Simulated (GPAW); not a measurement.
# 1T-SiSe2 monolayer: simulated STM images

Aim: Tersoff-Hamann images of 1T-SiSe2 monolayer at several biases.

Program: GPAW 26.7.0. Level of theory: GPAW, PAW setups; layer in a repeated cell with vacuum, relaxation of atoms and in-plane cell, in the first sound run; inputs show where later runs differ. Results are calculated unless marked as measured.

## 1. The structure

The cell holds 3 atoms: 2 Se and 1 Si. Cell: a = 3.510 Å, b = 3.510 Å, c = 17.808 Å, α = 90.0°, β = 90.0°, γ = 120.0°. Vacuum lies along c.

## 2. Relaxing the atoms

The atoms are relaxed first, since the surface dipole, and with it the work function, follows the positions of the outer layers.

File run.py:

```python
import json
import numpy as np
from ase import Atoms
from ase.filters import FrechetCellFilter
from ase.optimize import BFGS
from gpaw import GPAW, PW

slab = Atoms(
    ['Se', 'Si', 'Se'],
    positions=[
        [1.75500, 1.01325, 8.00000],
        [0.00000, 0.00000, 8.90402],
        [-0.00000, 2.02650, 9.80805]],
    cell=[[3.51, 0.0, 0.0], [-1.755, 3.03975, 0.0], [0.0, 0.0, 17.808]],
    pbc=[True, True, True])

slab.calc = GPAW(mode=PW(600), xc='PBE', kpts={'size': (9, 9, 1), 'gamma': True},
                 occupations={'name': 'fermi-dirac', 'width': 0.05}, nbands='200%',
                 convergence={'density': 1e-05}, maxiter=200,
                 symmetry={'tolerance': 1e-3}, txt='slab.txt')
result = {}
# The in-plane cell is free; stress needs a cell that repeats along all three vectors
path = []
opt = BFGS(FrechetCellFilter(slab, mask=[1, 1, 0, 0, 0, 1]), maxstep=0.2)
opt.attach(lambda: path.append((slab.get_potential_energy(), slab.positions.tolist(), slab.get_forces().tolist())))
result['relaxed'] = bool(opt.run(fmax=0.02, steps=45))
result['path'] = path
result['cell'] = slab.cell.tolist()
print('in-plane lattice', slab.cell.cellpar().round(4)[[0, 1, 5]])
energy = slab.get_potential_energy()
fermi = slab.calc.get_fermi_level()
v = slab.calc.get_electrostatic_potential().mean((0, 1)) - fermi
n = slab.calc.get_pseudo_density().mean((0, 1))
L = slab.cell[2, 2]
z = np.arange(len(v)) * L / len(v)
low, high = slab.positions[:, 2].min(), slab.positions[:, 2].max()
below, above = np.interp([low - 5.8, high + 5.8], z, v)
slopes = [np.interp(x, z, np.gradient(v, z)) for x in (low - 5.8, high + 5.8)]
eps = np.array([[slab.calc.get_eigenvalues(k, s) for k in range(len(slab.calc.get_ibz_k_points()))]
                for s in range(slab.calc.get_number_of_spins())]) - fermi
top, bottom = eps[eps < 0].max(), eps[eps > 0].min()
dipole = slab.get_dipole_moment()[2]
print(f'energy {energy:.4f} eV, Fermi level {fermi:.4f} eV, dipole {dipole:.5f} e A')
print(f'potential 5.8 A off the faces, from the Fermi level: lower {below:.4f} eV, upper {above:.4f} eV')
print(f'slope of the potential there: lower {slopes[0]:.5f}, upper {slopes[1]:.5f} eV/A')
print(f'nearest levels on the mesh: {top:.4f} and {bottom:.4f} eV')
print('magnetic moment', round(slab.get_magnetic_moment(), 3))
result.update(energy=energy, fermi=fermi, dipole=dipole, below=below, above=above, slopes=slopes, edges=[top, bottom],
              z=z.tolist(), v=v.tolist(), n=n.tolist(), positions=slab.positions.tolist(),
              forces=slab.get_forces(apply_constraint=False).tolist(), moments=slab.get_magnetic_moments().tolist())
json.dump(result, open('result.json', 'w'))
```

Command:

```console
> OMP_NUM_THREADS=1 OPENBLAS_NUM_THREADS=1 python run.py
```

Output:

```text
Step          Energy          fmax
BFGS:    0       -9.543360        7.030542
BFGS:    1      -11.377030        4.562412
BFGS:    2      -12.663912        2.014625
BFGS:    3      -12.913498        1.033840
BFGS:    4      -13.012991        1.247538
BFGS:    5      -13.104828        1.327136
BFGS:    6      -13.219361        1.057184
BFGS:    7      -13.320667        0.590450
BFGS:    8      -13.365399        0.057049
BFGS:    9      -13.366033        0.000859
in-plane lattice [  3.5107   3.5107 120.    ]
energy -13.3658 eV, Fermi level -1.5410 eV, dipole 0.00057 e A
potential 5.8 A off the faces, from the Fermi level: lower 5.3873 eV, upper 5.3858 eV
slope of the potential there: lower 0.00042, upper 0.00044 eV/A
nearest levels on the mesh: -0.2863 and 0.2793 eV
magnetic moment 0.0
```

Elapsed: 3.4 min, on 1 thread of Arm Neoverse V2, shared host; peak memory 0.31 GiB.

Numbers from this step:

```yaml
dipole_along_the_normal: 5.74e-4 e·Å
levels_nearest_the_fermi_level_on_the_mesh: -0.2863, 0.2793 eV from the Fermi level
```

Table of electrostatic potential energy of an electron (without an applied field's), less the Fermi level, planar mean by z:

z (Å), electrostatic potential energy of an electron (without an applied field's), less the Fermi level, planar mean (eV) and a bar from the least value:
```
        0        5.4 ##############################
        1        5.4 ##############################
        2        5.4 ##############################
        3        5.4 ##############################
        4        5.4 ##############################
        5        5.4 ##############################
        6        4.8 #############################
        7       -5.8 ##########
        8       -7.0 ########
        9      -11.4 
       10      -11.2 
       11       -1.4 ##################
       12        5.0 #############################
       13        5.4 ##############################
       14        5.4 ##############################
       15        5.4 ##############################
       16        5.4 ##############################
       17        5.4 ##############################
```

Pseudo valence density, planar mean against z:

```tsv
z (Å)	pseudo valence density, planar mean (e/Å³)
0.00	1.1e-6
0.51	-9.9e-7
1.02	8.2e-7
1.36	6.6e-7
1.87	0
2.37	5.8e-7
2.88	3.7e-6
3.39	1.3e-5
3.73	3.6e-5
4.24	1.7e-4
4.75	7.4e-4
5.26	0.00335
5.77	0.0154
6.28	0.0689
6.61	0.170
7.12	0.339
7.63	0.292
8.14	0.390
8.65	0.245
8.99	0.209
9.50	0.341
10.01	0.408
10.52	0.258
11.02	0.246
11.36	0.110
11.87	0.0256
12.38	0.00556
12.89	0.00123
13.40	2.7e-4
13.91	6.3e-5
14.25	2.4e-5
14.76	4.4e-6
15.26	1.4e-6
15.77	0
16.28	-4.6e-7
16.62	-7.0e-7
17.13	9.5e-7
17.64	-1.0e-6
```

The relaxation lowered the energy of the cell by 3.82 eV (energies extrapolated to zero smearing; the optimiser's log prints free energies). The largest force left on a free atom is 8.6e-4 eV/Å.

## 3. The slab's potential

The work function is the vacuum plateau of the electrostatic potential less the Fermi level; a dipole layer lets the two faces have plateaus of their own.

This step: GPAW, PAW setups; slab in vacuum (GPAW 26.7.0).

The cell differs from the one that the last finished run ended in (c 17.808 → 18.877 Å).

File run.py:

```python
import json
import numpy as np
from ase import Atoms
from ase.dft.stm import STM
from gpaw import GPAW, PW

slab = Atoms(
    ['Se', 'Si', 'Se'],
    positions=[
        [1.75537, 1.01346, 8.00000],
        [0.00000, -0.00000, 9.43834],
        [0.00000, 2.02693, 10.87669]],
    cell=[[3.51074, 0.0, 0.0], [-1.75537, 3.04039, 0.0], [0.0, 0.0, 18.8767]],
    pbc=[True, True, False])

slab.calc = GPAW(mode=PW(400), xc='PBE', kpts={'size': (9, 9, 1), 'gamma': True},
                 occupations={'name': 'fermi-dirac', 'width': 0.05}, nbands='200%',
                 convergence={'density': 1e-05}, maxiter=200,
                 poissonsolver={'dipolelayer': 'xy'},
                 symmetry={'tolerance': 1e-3}, txt='slab.txt')
result = {}
energy = slab.get_potential_energy()
fermi = slab.calc.get_fermi_level()
v = slab.calc.get_electrostatic_potential().mean((0, 1)) - fermi
n = slab.calc.get_pseudo_density().mean((0, 1))
L = slab.cell[2, 2]
z = np.arange(len(v)) * L / len(v)
low, high = slab.positions[:, 2].min(), slab.positions[:, 2].max()
below, above = np.interp([low - 5.8, high + 5.8], z, v)
slopes = [np.interp(x, z, np.gradient(v, z)) for x in (low - 5.8, high + 5.8)]
eps = np.array([[slab.calc.get_eigenvalues(k, s) for k in range(len(slab.calc.get_ibz_k_points()))]
                for s in range(slab.calc.get_number_of_spins())]) - fermi
top, bottom = eps[eps < 0].max(), eps[eps > 0].min()
dipole = slab.get_dipole_moment()[2]
print(f'energy {energy:.4f} eV, Fermi level {fermi:.4f} eV, dipole {dipole:.5f} e A')
print(f'potential 5.8 A off the faces, from the Fermi level: lower {below:.4f} eV, upper {above:.4f} eV')
print(f'slope of the potential there: lower {slopes[0]:.5f}, upper {slopes[1]:.5f} eV/A')
print(f'nearest levels on the mesh: {top:.4f} and {bottom:.4f} eV')
print('magnetic moment', round(slab.get_magnetic_moment(), 3))
result.update(energy=energy, fermi=fermi, dipole=dipole, below=below, above=above, slopes=slopes, edges=[top, bottom],
              z=z.tolist(), v=v.tolist(), n=n.tolist(), positions=slab.positions.tolist(),
              forces=slab.get_forces(apply_constraint=False).tolist(), moments=slab.get_magnetic_moments().tolist())

# Images need the states of the whole zone, up to time reversal
slab.calc = slab.calc.fixed_density(symmetry={'point_group': False}, txt='states.txt', nbands='290%',
                                    convergence={'bands': 'CBM+1.8'})
stm = STM(slab)
result['stm'] = []
for bias in [-2.0, -1.0, 1.5]:
    height = high + 3.5
    current = stm.get_averaged_current(bias, height)
    x, y, h = stm.scan(bias, current)
    i, f = divmod(height / L * stm.ldos.shape[2], 1)
    I = abs((1 - f) * stm.ldos[:, :, int(i)] + f * stm.ldos[:, :, int(i) + 1])
    print(f'bias {bias} V: mean current at 3.5 A {current:.4e}, corrugation {np.ptp(h):.4f} A')
    result['stm'].append(dict(bias=bias, current=current, h=(h - high).tolist(), I=I.tolist()))
json.dump(result, open('result.json', 'w'))
```

Output:

```text
energy -13.3461 eV, Fermi level -1.7594 eV, dipole 0.00001 e A
potential 5.8 A off the faces, from the Fermi level: lower 5.3865 eV, upper 5.3884 eV
slope of the potential there: lower -0.00002, upper 0.00002 eV/A
nearest levels on the mesh: -0.2866 and 0.2797 eV
magnetic moment 0.0
bias -2.0 V: mean current at 3.5 A 3.0517e-05, corrugation 0.2995 A
bias -1.0 V: mean current at 3.5 A 6.5269e-06, corrugation 0.2937 A
bias 1.5 V: mean current at 3.5 A 3.6362e-06, corrugation 0.4465 A
```

It took 50 s on 1 thread; peak memory 0.29 GiB.

This step gave:

```
dipole along the normal                    : 9.52e-6 e·Å
levels nearest the Fermi level on the mesh : -0.2866, 0.2797 eV from the Fermi level
upper work function                        : 5.388 eV
lower work function                        : 5.386 eV
corrugation -2                             : 0.2995 Å
corrugation -1                             : 0.2937 Å
corrugation 1.5                            : 0.4465 Å
upper ionisation energy                    : 5.675 eV
```

Electrostatic potential energy of an electron (without an applied field's), less the Fermi level, planar mean against z:

```tsv
z (Å)	electrostatic potential energy of an electron (without an applied field's), less the Fermi level, planar mean (eV)
0.0	5.39
0.5	5.39
1.0	5.39
1.5	5.39
2.0	5.39
2.5	5.39
3.0	5.39
3.5	5.39
4.0	5.39
4.5	5.38
5.0	5.38
5.5	5.36
6.0	5.26
6.5	4.82
7.0	2.86
7.5	-4.93
8.0	-17.6
8.5	-7.58
9.0	-7.05
9.5	-11.6
10.0	-5.84
10.5	-10.3
11.0	-16.2
11.5	-2.04
12.0	3.63
12.5	4.99
13.0	5.30
13.5	5.37
14.0	5.38
14.5	5.39
15.0	5.39
15.5	5.39
16.0	5.39
16.5	5.39
17.0	5.39
17.5	5.39
18.0	5.39
18.5	5.39
```

The pseudo valence density, planar mean by z:

z (Å), pseudo valence density, planar mean (e/Å³) and a bar from the least value:
```
     0.00      0.000 
     0.63      0.000 
     1.26      0.000 
     1.89      0.000 
     2.52      0.000 
     3.15      0.000 
     3.78      0.000 
     4.40      0.000 
     5.24      0.001 
     5.87      0.004 
     6.50      0.028 ##
     7.13      0.163 ###########
     7.76      0.300 #####################
     8.39      0.424 ##############################
     9.02      0.291 #####################
     9.65      0.233 ################
    10.28      0.410 #############################
    10.91      0.195 ##############
    11.54      0.257 ##################
    12.16      0.052 ####
    12.79      0.008 #
    13.42      0.001 
    14.26      0.000 
    14.89      0.000 
    15.52      0.000 
    16.15      0.000 
    16.78      0.000 
    17.41      0.000 
    18.04      0.000 
    18.67      0.000
```

Tip height over the top atom over a1 and a2. Sample bias -2 V, constant current at the mean current 3.5 Å over the top atom.

Values in Å, 12 rows by 16 columns, each cell a mean:
```
3.39 3.41 3.45 3.49 3.52 3.54 3.56 3.56 3.56 3.55 3.54 3.51 3.47 3.44 3.40 3.39
3.42 3.46 3.50 3.53 3.56 3.58 3.59 3.60 3.59 3.57 3.55 3.52 3.48 3.44 3.41 3.40
3.46 3.51 3.55 3.58 3.60 3.62 3.63 3.63 3.60 3.58 3.55 3.51 3.46 3.43 3.41 3.42
3.49 3.54 3.57 3.60 3.63 3.64 3.64 3.63 3.60 3.57 3.53 3.49 3.44 3.42 3.42 3.45
3.52 3.56 3.59 3.61 3.63 3.64 3.62 3.60 3.57 3.53 3.49 3.44 3.41 3.40 3.42 3.47
3.53 3.56 3.59 3.60 3.61 3.61 3.59 3.57 3.53 3.49 3.44 3.40 3.38 3.39 3.43 3.48
3.52 3.55 3.57 3.58 3.57 3.56 3.54 3.51 3.46 3.42 3.38 3.36 3.36 3.39 3.43 3.48
3.50 3.53 3.54 3.54 3.53 3.52 3.49 3.45 3.41 3.37 3.36 3.35 3.36 3.39 3.43 3.47
3.47 3.48 3.48 3.48 3.47 3.45 3.43 3.40 3.37 3.36 3.36 3.36 3.37 3.39 3.42 3.45
3.43 3.44 3.44 3.43 3.42 3.42 3.41 3.40 3.39 3.39 3.39 3.39 3.39 3.40 3.41 3.42
3.39 3.39 3.40 3.41 3.42 3.43 3.44 3.45 3.45 3.45 3.45 3.44 3.43 3.42 3.41 3.40
3.38 3.39 3.40 3.43 3.45 3.48 3.49 3.51 3.51 3.51 3.50 3.48 3.46 3.43 3.40 3.39
```
Columns: a1 from 0 to 0.944; rows upwards: a2 from 0 to 0.944.

Local density of states summed over the bias window over a1 and a2. Sample bias -2 V, constant height 3.5 Å over the top atom.

Values in units of 1e-5 arbitrary, 12 rows by 16 columns, each cell a mean:
```
2.4 2.5 2.7 2.9 3.2 3.5 3.7 3.8 3.8 3.6 3.4 3.1 2.9 2.6 2.4 2.3
2.5 2.7 3.0 3.4 3.8 4.0 4.2 4.3 4.2 3.9 3.6 3.2 2.9 2.6 2.4 2.4
2.8 3.1 3.6 4.0 4.4 4.6 4.7 4.6 4.4 4.0 3.5 3.1 2.8 2.6 2.5 2.5
3.0 3.4 3.9 4.3 4.7 4.8 4.8 4.7 4.3 3.8 3.4 2.9 2.6 2.5 2.5 2.7
3.2 3.7 4.1 4.5 4.7 4.8 4.6 4.3 3.8 3.4 3.0 2.6 2.4 2.4 2.5 2.8
3.3 3.7 4.1 4.4 4.5 4.4 4.2 3.8 3.4 3.0 2.6 2.4 2.3 2.4 2.6 2.9
3.3 3.6 3.8 3.9 3.9 3.8 3.5 3.2 2.8 2.5 2.3 2.2 2.2 2.3 2.6 2.9
3.1 3.3 3.4 3.5 3.4 3.2 3.0 2.7 2.4 2.3 2.1 2.1 2.2 2.3 2.6 2.8
2.8 2.9 2.9 2.9 2.8 2.7 2.5 2.4 2.3 2.2 2.2 2.2 2.3 2.4 2.5 2.7
2.6 2.6 2.6 2.6 2.5 2.5 2.4 2.4 2.3 2.3 2.3 2.3 2.4 2.4 2.5 2.5
2.4 2.4 2.4 2.4 2.5 2.6 2.6 2.7 2.7 2.7 2.7 2.6 2.6 2.5 2.5 2.4
2.3 2.3 2.4 2.6 2.7 2.9 3.0 3.1 3.2 3.1 3.0 2.9 2.7 2.6 2.4 2.3
```
Columns: a1 from 0 to 0.944; rows upwards: a2 from 0 to 0.944.

Tip height over the top atom over a1 and a2. Sample bias -1 V, constant current at the mean current 3.5 Å over the top atom.

Ten even steps from '_' (3.34 Å) to '@' (3.63 Å):
```
::--====++****########****++====--::
--====++**####%%%%%%####**++====----
--==++**##%%%%%%%%%%%%##**++==------
==++**##%%%%@@@@@@%%%%##**++==------
++**##%%%%@@@@@@@@%%%%##**++--------
++**##%%@@@@@@@@@@%%##**++==--::--==
++##%%%%@@@@@@@@%%%%##++==--::::--==
**##%%%%@@@@@@%%%%##**==--::..::--==
**##%%%%%%%%%%%%##**==--........--==
**####%%%%%%####**==--..______..--==
++**########**++==--..________..--==
++**********++==--..__________..--==
++++++++++++==--::..________..::--==
==========----::....______....::----
--====------::::::........::::::----
------------------------------------
::::--------================--------
::::----==++++++******++++++==----::
```
Columns: a1 from 0 to 0.944; rows upwards: a2 from 0 to 0.944.

Local density of states summed over the bias window over a1 and a2. Sample bias -1 V, constant height 3.5 Å over the top atom.

Ten even steps from '0' (4.42 × 1e-6 arbitrary) to '9' (9.85 × 1e-6 arbitrary):
```
122334555555433221
223455677765543221
234567788776543222
235678999876532222
345789999875432222
356799999765322122
457899998754221122
457899987543211123
457788775432100123
456777654321000123
455665543210000123
345554322100000122
334433221000000122
233322211000001122
222222111111111122
222222222222222222
111222223333222221
112223344444332221
```
Columns: a1 from 0 to 0.944; rows upwards: a2 from 0 to 0.944.

[end of part 1 of 2]

[Logs are printed without paths, hosts, clocks, repeated set-up lines and the standing remarks that a program may print on its own settings, such as how far it seeks lower states.]

[Hosts, paths, dates, database ids (printed as entryN), source tags and the programs' standing remarks are cut or masked in the printed files.]
